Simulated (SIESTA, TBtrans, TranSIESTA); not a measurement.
# Green-function transport: two Ca(111) faces with their outer planes 3.2 Å apart, part 2 of 2

Aim: the current through two Ca(111) faces with their outer planes 3.2 Å apart as the bias grows, with the potential solved under bias. The current runs along the third cell vector; the first and last atoms are layers of the leads.

SIESTA 5.4.2, TranSIESTA 5.4.2 and TBtrans 5.4.2; PBE, numerical atomic orbitals (DZP), PseudoDojo norm-conserving files converted to PSML; Green functions with half-infinite leads (the session's first sound run).

So far, transmission at the Fermi level: step 4 (T(E) at 0 V) 1.20; step 6 (bias 0.2 V) 1.07; step 8 (bias 0.4 V) 0.893.

### 9. Self-consistent junction under bias, bias 0.6 V

This step: PBE, numerical atomic orbitals (DZP), PseudoDojo norm-conserving files converted to PSML; open system by non-equilibrium Green functions (TranSIESTA 5.4.2).

The bias moves on to 0.6 V from the last converged density.

DEV.fdf reads:

```
SystemLabel DEV
NumberOfAtoms 12
NumberOfSpecies 1
%block ChemicalSpeciesLabel
  1 20 Ca
%endblock ChemicalSpeciesLabel
LatticeConstant 1.0 Ang
%block LatticeVectors
  3.903229 0.000000 0.000000
  1.951615 3.380296 0.000000
  0.000000 0.000000 38.256708
%endblock LatticeVectors
AtomicCoordinatesFormat Ang
%block AtomicCoordinatesAndAtomicSpecies
  0.000000 0.000000 1.593487 1
  1.951615 1.126765 4.780460 1
  3.903229 2.253531 7.967434 1
  0.000000 0.000000 11.154407 1
  1.951615 1.126765 14.341381 1
  3.903229 2.253531 17.528354 1
  0.000000 0.000000 20.728354 1
  1.951615 1.126765 23.915328 1
  3.903229 2.253531 27.102301 1
  0.000000 0.000000 30.289275 1
  1.951615 1.126765 33.476248 1
  3.903229 2.253531 36.663222 1
%endblock AtomicCoordinatesAndAtomicSpecies
XC.Functional GGA
XC.Authors PBE
PAO.BasisSize DZP
PAO.EnergyShift 0.01 Ry
PAO.SplitNorm 0.15
Mesh.Cutoff 300 Ry
ElectronicTemperature 300 K
Spin non-polarized
MaxSCFIterations 120
SCF.MustConverge true
SCF.DM.Tolerance 0.002
SCF.H.Tolerance 0.03 eV
TS.SCF.DM.Tolerance 0.0001
TS.SCF.H.Tolerance 3.675e-04 Ry
SCF.Mixer.Method Pulay
SCF.Mixer.Weight 0.05
SCF.Mixer.History 4
WriteMullikenPop 1
%block kgrid.MonkhorstPack
  8 0 0 0.0
  0 8 0 0.0
  0 0 2 0.0
%endblock kgrid.MonkhorstPack
%block TS.Elecs
  Left
  Right
%endblock TS.Elecs
%block TS.Elec.Left
  HS ELEC.TSHS
  DM-init bulk
  chemical-potential Left
  semi-inf-direction -A3
  electrode-position 1
  bulk true
  Eta 0.0001 eV
  Out-of-core true
  tbt.Out-of-core false
%endblock TS.Elec.Left
%block TS.Elec.Right
  HS ELEC.TSHS
  DM-init bulk
  chemical-potential Right
  semi-inf-direction +A3
  electrode-position end -1
  bulk true
  Eta 0.0001 eV
  Out-of-core true
  tbt.Out-of-core false
%endblock TS.Elec.Right
%block TS.ChemPots
  Left
  Right
%endblock TS.ChemPots
%block TS.ChemPot.Left
  mu V/2
  contour.eq
    begin
      C-Left
      T-Left
    end
%endblock TS.ChemPot.Left
%block TS.Contour.C-Left
  part circle
  from -70.0 eV + V/2 to -10 kT + V/2
  points 40
  method g-legendre
%endblock TS.Contour.C-Left
%block TS.Contour.T-Left
  part tail
  from prev to inf
  points 10
  method g-fermi
%endblock TS.Contour.T-Left
%block TS.ChemPot.Right
  mu -V/2
  contour.eq
    begin
      C-Right
      T-Right
    end
%endblock TS.ChemPot.Right
%block TS.Contour.C-Right
  part circle
  from -70.0 eV - V/2 to -10 kT - V/2
  points 40
  method g-legendre
%endblock TS.Contour.C-Right
%block TS.Contour.T-Right
  part tail
  from prev to inf
  points 10
  method g-fermi
%endblock TS.Contour.T-Right
TS.Elecs.Neglect.Principal true
TS.Contours.Eq.Pole 2.5 eV
%block TS.Contours.nEq
  neq
%endblock TS.Contours.nEq
%block TS.Contour.nEq.neq
  part line
  from -|V|/2 - 5 kT to |V|/2 + 5 kT
  delta 0.02 eV
  method mid-rule
%endblock TS.Contour.nEq.neq
Diag.ParallelOverK true
SaveElectrostaticPotential true
DM.UseSaveDM true
SolutionMethod transiesta
TS.Voltage 0.6 eV
TS.SCF.dQ.Converge false
TS.Contours.nEq.Eta 0.005 eV
```

The run is started by

```bash
OMP_NUM_THREADS=1 mpirun -n 4 siesta DEV.fdf > main.scf0.6.out
```

It took 28 s on 4 MPI ranks of Arm Neoverse V1, shared host; peak memory 0.79 GiB.

Electrostatic, planar mean. The potential energy less that at 0 V, bias 0.6 V by z:

z (Å), potential energy less that at 0 V, bias 0.6 V (eV) and a bar from the least value:
```
        0      0.300 ############################
        1      0.309 ############################
        2      0.317 ############################
        3      0.325 #############################
        4      0.334 #############################
        5      0.342 #############################
        6      0.350 ##############################
        7      0.359 ##############################
        8      0.359 ##############################
        9      0.306 ############################
       10      0.152 #####################
       11     -0.013 ###############
       12     -0.068 ############
       13     -0.039 #############
       14     -0.036 ##############
       15     -0.043 #############
       16     -0.018 ##############
       17     -0.015 ##############
       18     -0.034 ##############
       19     -0.024 ##############
       20     -0.025 ##############
       21     -0.055 #############
       22     -0.051 #############
       23     -0.042 #############
       24     -0.066 ############
       25     -0.063 ############
       26     -0.044 #############
       27     -0.094 ###########
       28     -0.203 #######
       29     -0.301 ###
       30     -0.356 
       31     -0.364 
       32     -0.356 
       33     -0.347 #
       34     -0.338 #
       35     -0.330 #
       36     -0.321 ##
       37     -0.312 ##
       38     -0.304 ###
```

The open region is not held to a fixed charge; it ends 0.0020 electron over neutrality, which is small. Over a third of the bias falls in the electrode layers or within 2 Å of them; a longer scattering region was not tried.

### 10. Transmission and current under bias, bias 0.6 V

This step: PBE, numerical atomic orbitals (DZP), PseudoDojo norm-conserving files converted to PSML; open system by non-equilibrium Green functions (TBtrans 5.4.2).

TBT.fdf reads:

```
TS.Voltage 0.6 eV
%block TBT.k
  14 0 0 0.0
  0 14 0 0.0
  0 0 1 0.0
%endblock TBT.k
%block TBT.Contour.line
  from -1.02 eV to 1.02 eV
  delta 0.04 eV
  method mid-rule
%endblock TBT.Contour.line
TBT.T.Bulk true
TBT.DOS.Gf true
TBT.T.Eig 0
TBT.Elecs.Eta 0.0001 eV
%include DEV.fdf
```

The run is started by

```bash
OMP_NUM_THREADS=1 mpirun -n 4 tbtrans TBT.fdf > main.tbt0.6.out
```

The job ended after 6.1 s (4 MPI ranks; peak memory 0.19 GiB).

One spin; bias 0.6 V. Transmission against energy, zero at the mean Fermi level:

| energy (eV) | transmission |
| --- | --- |
| -1.000 | 0.888 |
| -0.920 | 0.922 |
| -0.880 | 0.875 |
| -0.800 | 0.916 |
| -0.720 | 0.936 |
| -0.640 | 0.943 |
| -0.600 | 0.920 |
| -0.520 | 0.933 |
| -0.440 | 0.914 |
| -0.360 | 0.922 |
| -0.320 | 0.931 |
| -0.240 | 0.901 |
| -0.160 | 0.876 |
| -0.120 | 0.866 |
| -0.040 | 0.800 |
| 0.000 | 0.777 |
| 0.040 | 0.779 |
| 0.120 | 0.776 |
| 0.160 | 0.770 |
| 0.240 | 0.617 |
| 0.320 | 0.699 |
| 0.360 | 0.755 |
| 0.440 | 0.840 |
| 0.520 | 0.861 |
| 0.600 | 0.834 |
| 0.640 | 0.836 |
| 0.720 | 0.799 |
| 0.800 | 0.866 |
| 0.880 | 0.875 |
| 0.920 | 0.921 |
| 1.000 | 0.973 |

The current is 37.3 μA for both spins, so I/V is 0.802 G0. TBtrans prints one spin, half of that. By hand: Landauer's sum over the window from -0.3 to 0.3 eV: T at five even points is 0.928, 0.874, 0.777, 0.772, 0.678, Simpson's rule gives a mean of 0.812, and I ≈ 77.48 µS × 0.812 × 0.6 V = 37.7 μA, with sharp Fermi edges.

### 11. The open system under bias, bias 0.8 V

This step: PBE, numerical atomic orbitals (DZP), PseudoDojo norm-conserving files converted to PSML; open system by non-equilibrium Green functions (TranSIESTA 5.4.2).

The bias moves on to 0.8 V from the last converged density.

Changes to DEV.fdf since step 9:

```diff
@@ -135,3 +135,3 @@
 SolutionMethod transiesta
-TS.Voltage 0.6 eV
+TS.Voltage 0.8 eV
 TS.SCF.dQ.Converge false
```

The run is started by

```bash
OMP_NUM_THREADS=1 mpirun -n 4 siesta DEV.fdf > main.scf0.8.out
```

Wall time 26 s (4 MPI ranks); peak memory 0.79 GiB.

Electrostatic, planar mean. Table of potential energy less that at 0 V, bias 0.8 V by z:

| z (Å) | potential energy less that at 0 V, bias 0.8 V (eV) |
| --- | --- |
| 0 | 0.400 |
| 1 | 0.411 |
| 2 | 0.423 |
| 3 | 0.434 |
| 4 | 0.445 |
| 5 | 0.456 |
| 6 | 0.467 |
| 7 | 0.477 |
| 8 | 0.475 |
| 9 | 0.399 |
| 10 | 0.198 |
| 11 | -0.0124 |
| 12 | -0.0983 |
| 13 | -0.0832 |
| 14 | -0.0833 |
| 15 | -0.0912 |
| 16 | -0.0668 |
| 17 | -0.0591 |
| 18 | -0.0710 |
| 19 | -0.0563 |
| 20 | -0.0576 |
| 21 | -0.0874 |
| 22 | -0.0806 |
| 23 | -0.0688 |
| 24 | -0.0976 |
| 25 | -0.0994 |
| 26 | -0.0780 |
| 27 | -0.138 |
| 28 | -0.280 |
| 29 | -0.412 |
| 30 | -0.481 |
| 31 | -0.490 |
| 32 | -0.477 |
| 33 | -0.465 |
| 34 | -0.453 |
| 35 | -0.440 |
| 36 | -0.429 |
| 37 | -0.417 |
| 38 | -0.405 |

The open region is not held to a fixed charge; it ends 0.0017 electron over neutrality, which is small. Over a third of the bias falls in the electrode layers or within 2 Å of them; a longer scattering region was not tried.

### 12. Transmission and current under bias, bias 0.8 V

This step: PBE, numerical atomic orbitals (DZP), PseudoDojo norm-conserving files converted to PSML; open system by non-equilibrium Green functions (TBtrans 5.4.2).

Changes to TBT.fdf since step 10:

```diff
@@ -1,2 +1,2 @@
-TS.Voltage 0.6 eV
+TS.Voltage 0.8 eV
 %block TBT.k
```

The run is started by

```bash
OMP_NUM_THREADS=1 mpirun -n 4 tbtrans TBT.fdf > main.tbt0.8.out
```

Elapsed: 6 s, on 4 MPI ranks; peak memory 0.19 GiB.

One spin; bias 0.8 V. Table of transmission by energy, zero at the mean Fermi level:

| energy (eV) | transmission |
| --- | --- |
| -1.000 | 0.812 |
| -0.960 | 0.802 |
| -0.880 | 0.829 |
| -0.840 | 0.864 |
| -0.800 | 0.892 |
| -0.760 | 0.916 |
| -0.720 | 0.908 |
| -0.680 | 0.875 |
| -0.640 | 0.889 |
| -0.560 | 0.877 |
| -0.520 | 0.841 |
| -0.440 | 0.904 |
| -0.400 | 0.828 |
| -0.360 | 0.921 |
| -0.280 | 0.910 |
| -0.240 | 0.850 |
| -0.200 | 0.827 |
| -0.120 | 0.772 |
| -0.080 | 0.724 |
| -0.040 | 0.751 |
| 0.000 | 0.741 |
| 0.040 | 0.743 |
| 0.080 | 0.716 |
| 0.120 | 0.659 |
| 0.200 | 0.635 |
| 0.240 | 0.674 |
| 0.280 | 0.693 |
| 0.360 | 0.830 |
| 0.400 | 0.851 |
| 0.440 | 0.920 |
| 0.520 | 0.916 |
| 0.560 | 0.893 |
| 0.640 | 0.870 |
| 0.680 | 0.881 |
| 0.720 | 0.861 |
| 0.800 | 0.770 |
| 0.840 | 0.810 |
| 0.880 | 0.840 |
| 0.960 | 0.867 |
| 1.000 | 0.897 |

The current is 47.6 μA for both spins, so I/V is 0.769 G0. TBtrans prints one spin, half of that. By hand: Landauer's sum over the window from -0.4 to 0.4 eV: T at five even points is 0.828, 0.827, 0.741, 0.635, 0.851, Simpson's rule gives a mean of 0.751, and I ≈ 77.48 µS × 0.751 × 0.8 V = 46.5 μA, with sharp Fermi edges.

### 13. Self-consistent junction under bias, bias 1 V

This step: PBE, numerical atomic orbitals (DZP), PseudoDojo norm-conserving files converted to PSML; open system by non-equilibrium Green functions (TranSIESTA 5.4.2).

The bias moves on to 1 V from the last converged density.

Changes to DEV.fdf since step 11:

```diff
@@ -135,3 +135,3 @@
 SolutionMethod transiesta
-TS.Voltage 0.8 eV
+TS.Voltage 1.0 eV
 TS.SCF.dQ.Converge false
```

The run is started by

```bash
OMP_NUM_THREADS=1 mpirun -n 4 siesta DEV.fdf > main.scf1.out
```

It took 30 s on 4 MPI ranks; peak memory 0.75 GiB.

Electrostatic, planar mean. Table of potential energy less that at 0 V, bias 1 V by z:

| z (Å) | potential energy less that at 0 V, bias 1 V (eV) |
| --- | --- |
| 0 | 0.5 |
| 2 | 0.528 |
| 4 | 0.555 |
| 6 | 0.580 |
| 8 | 0.587 |
| 10 | 0.221 |
| 12 | -0.137 |
| 14 | -0.129 |
| 16 | -0.107 |
| 18 | -0.138 |
| 20 | -0.105 |
| 22 | -0.144 |
| 24 | -0.156 |
| 26 | -0.120 |
| 28 | -0.361 |
| 30 | -0.604 |
| 32 | -0.597 |
| 34 | -0.566 |
| 36 | -0.535 |
| 38 | -0.506 |

The open region is not held to a fixed charge; it ends 0.0013 electron over neutrality, which is small. The potential overshoots the leads' levels inside the junction.

### 14. Side by side

The series side by side:

| bias (V) | excess charge of the open region (e) |
| --- | --- |
| 0.2 | 0.00235 |
| 0.4 | 0.00225 |
| 0.6 | 0.00202 |
| 0.8 | 0.00171 |
| 1 | 0.00131 |

The runs together. Potential energy less that at 0 V against z:

| z (Å) | 0.2 (eV) | 0.4 (eV) | 0.6 (eV) | 0.8 (eV) | 1 (eV) |
| --- | --- | --- | --- | --- | --- |
| 0 | 0.1000 | 0.200 | 0.300 | 0.400 | 0.5 |
| 2 | 0.108 | 0.212 | 0.317 | 0.423 | 0.528 |
| 4 | 0.116 | 0.224 | 0.334 | 0.445 | 0.555 |
| 6 | 0.124 | 0.237 | 0.350 | 0.467 | 0.580 |
| 8 | 0.130 | 0.245 | 0.359 | 0.475 | 0.587 |
| 10 | 0.0598 | 0.107 | 0.152 | 0.198 | 0.221 |
| 12 | 0.00821 | -0.0239 | -0.0678 | -0.0983 | -0.137 |
| 14 | 0.00274 | -0.00242 | -0.0359 | -0.0833 | -0.129 |
| 16 | 0.00514 | 0.00688 | -0.0182 | -0.0668 | -0.107 |
| 18 | -0.00395 | -0.0231 | -0.0337 | -0.0710 | -0.138 |
| 20 | -0.00252 | -0.00997 | -0.0255 | -0.0576 | -0.105 |
| 22 | 0.00423 | -0.0157 | -0.0507 | -0.0806 | -0.144 |
| 24 | -0.00892 | -0.0332 | -0.0661 | -0.0976 | -0.156 |
| 26 | -0.00214 | -0.00958 | -0.0440 | -0.0780 | -0.120 |
| 28 | -0.0550 | -0.125 | -0.203 | -0.280 | -0.361 |
| 30 | -0.121 | -0.237 | -0.356 | -0.481 | -0.604 |
| 32 | -0.123 | -0.238 | -0.356 | -0.477 | -0.597 |
| 34 | -0.116 | -0.226 | -0.338 | -0.453 | -0.566 |
| 36 | -0.109 | -0.215 | -0.321 | -0.429 | -0.535 |
| 38 | -0.101 | -0.203 | -0.304 | -0.405 | -0.506 |

### 15. Transmission and current under bias, bias 1 V

This step: PBE, numerical atomic orbitals (DZP), PseudoDojo norm-conserving files converted to PSML; open system by non-equilibrium Green functions (TBtrans 5.4.2).

Changes to TBT.fdf since step 12:

```diff
@@ -1,2 +1,2 @@
-TS.Voltage 0.8 eV
+TS.Voltage 1.0 eV
 %block TBT.k
```

The run is started by

```bash
OMP_NUM_THREADS=1 mpirun -n 4 tbtrans TBT.fdf > main.tbt1.out
```

Wall time 6.1 s (4 MPI ranks); peak memory 0.19 GiB.

One spin; bias 1 V. Table of transmission by energy, zero at the mean Fermi level:

energy (eV), transmission and a bar from the least value:
```
   -1.000      0.744 ############
   -0.920      0.782 ################
   -0.880      0.798 ##################
   -0.840      0.847 #######################
   -0.800      0.839 ######################
   -0.720      0.829 #####################
   -0.640      0.866 #########################
   -0.600      0.854 ########################
   -0.520      0.864 #########################
   -0.440      0.850 #######################
   -0.360      0.853 ########################
   -0.320      0.832 #####################
   -0.240      0.778 ################
   -0.160      0.786 ################
   -0.120      0.765 ##############
   -0.040      0.731 ###########
    0.000      0.727 ##########
    0.040      0.631 
    0.120      0.686 ######
    0.160      0.688 ######
    0.240      0.768 ###############
    0.320      0.826 #####################
    0.360      0.843 #######################
    0.440      0.832 #####################
    0.520      0.899 ############################
    0.560      0.913 ##############################
    0.600      0.912 ##############################
    0.640      0.866 #########################
    0.720      0.835 ######################
    0.800      0.803 ##################
    0.880      0.787 #################
    0.920      0.797 ##################
    1.000      0.856 ########################
```

The current is 60.2 μA for both spins, so I/V is 0.777 G0. TBtrans prints one spin, half of that. It rests on the potential of the step before, which overshoots the leads' levels, so it shares that doubt.

### 16. The series together

The runs compared:

| bias (V) | current (A, both spins) |
| --- | --- |
| 0.2 | 1.65e-5 |
| 0.4 | 2.83e-5 |
| 0.6 | 3.73e-5 |
| 0.8 | 4.76e-5 |
| 1 | 6.02e-5 |

The runs together. The transmission by energy, zero at the mean Fermi level:

| energy (eV) | 0.2 | 0.4 | 0.6 | 0.8 | 1 |
| --- | --- | --- | --- | --- | --- |
| -1.000 | 1.00 | 0.913 | 0.888 | 0.812 | 0.744 |
| -0.920 | 0.996 | 0.967 | 0.922 | 0.840 | 0.782 |
| -0.840 | 0.971 | 0.995 | 0.915 | 0.864 | 0.847 |
| -0.760 | 1.00 | 0.924 | 0.903 | 0.916 | 0.821 |
| -0.720 | 1.04 | 0.912 | 0.936 | 0.908 | 0.829 |
| -0.680 | 0.889 | 0.916 | 0.937 | 0.875 | 0.831 |
| -0.600 | 0.973 | 0.906 | 0.920 | 0.877 | 0.854 |
| -0.520 | 1.01 | 0.961 | 0.933 | 0.841 | 0.864 |
| -0.480 | 1.03 | 0.939 | 0.840 | 0.870 | 0.863 |
| -0.440 | 1.02 | 0.950 | 0.914 | 0.904 | 0.850 |
| -0.360 | 0.923 | 0.935 | 0.922 | 0.921 | 0.853 |
| -0.280 | 1.00 | 0.889 | 0.925 | 0.910 | 0.728 |
| -0.200 | 1.03 | 0.964 | 0.898 | 0.827 | 0.758 |
| -0.120 | 1.07 | 0.938 | 0.866 | 0.772 | 0.765 |
| -0.080 | 1.10 | 0.979 | 0.843 | 0.724 | 0.720 |
| -0.040 | 1.07 | 0.925 | 0.800 | 0.751 | 0.731 |
| 0.000 | 1.07 | 0.893 | 0.777 | 0.741 | 0.727 |
| 0.040 | 1.06 | 0.888 | 0.779 | 0.743 | 0.631 |
| 0.120 | 1.03 | 0.837 | 0.776 | 0.659 | 0.686 |
| 0.200 | 0.982 | 0.865 | 0.747 | 0.635 | 0.701 |
| 0.280 | 0.988 | 0.861 | 0.657 | 0.693 | 0.774 |
| 0.360 | 0.955 | 0.681 | 0.755 | 0.830 | 0.843 |
| 0.440 | 0.790 | 0.738 | 0.840 | 0.920 | 0.832 |
| 0.520 | 0.738 | 0.805 | 0.861 | 0.916 | 0.899 |
| 0.600 | 0.856 | 0.791 | 0.834 | 0.882 | 0.912 |
| 0.680 | 1.04 | 0.855 | 0.819 | 0.881 | 0.851 |
| 0.760 | 1.10 | 0.904 | 0.863 | 0.809 | 0.802 |
| 0.840 | 1.13 | 1.04 | 0.767 | 0.810 | 0.800 |
| 0.920 | 1.24 | 1.08 | 0.921 | 0.797 | 0.797 |
| 1.000 | 1.25 | 1.09 | 0.973 | 0.897 | 0.856 |

### 17. Current against voltage

This step: PBE, numerical atomic orbitals (DZP), PseudoDojo norm-conserving files converted to PSML; open system by non-equilibrium Green functions (SIESTA post-processed).

The currents of all voltages are gathered, beside the estimate that a fixed zero-bias T(E) would give.

Table of current through one cell, both spins by bias:

| bias (V) | self-consistent (μA) | from the zero-bias transmission (μA) |
| --- | --- | --- |
| 0.000 | 0 | 0 |
| 0.200 | 16.5 | 18.5 |
| 0.400 | 28.3 | 36.3 |
| 0.600 | 37.3 | 53.6 |
| 0.800 | 47.6 | 70.5 |
| 1.000 | 60.2 | 87.3 |

### 18. Results

* conductance, first run: 1.21 G₀
* current at 1 V, first run: 60.2 μA

The junction conducts 1.21 G0 at zero bias and carries 60.2 μA at 1 V. The junction passes 100 % of what the lead's channels allow, close to ballistic. At 1 V the self-consistent current is 0.69 times what the zero-bias transmission gives. Under bias the potential overshoots the leads' levels inside the junction. The geometry stands as built, unrelaxed. The transverse mesh and the energy step were not refined, so the conductance is not shown to be converged. TranSIESTA warns that the electrodes have fewer than the 20 k-points along the current that it recommends. Of the session's 22 records, 8 are not shown: repeated electrode runs and relaxations, cycles of the same form as earlier ones, some side tests of settings, or summaries that rest on unsound runs.

[Logs are printed without paths, hosts, clocks, repeated set-up lines and the standing remarks that a program may print on its own settings, such as how far it seeks lower states.]

[Hosts, paths, dates, database ids (printed as entryN), source tags and the programs' standing remarks are cut or masked in the printed files.]
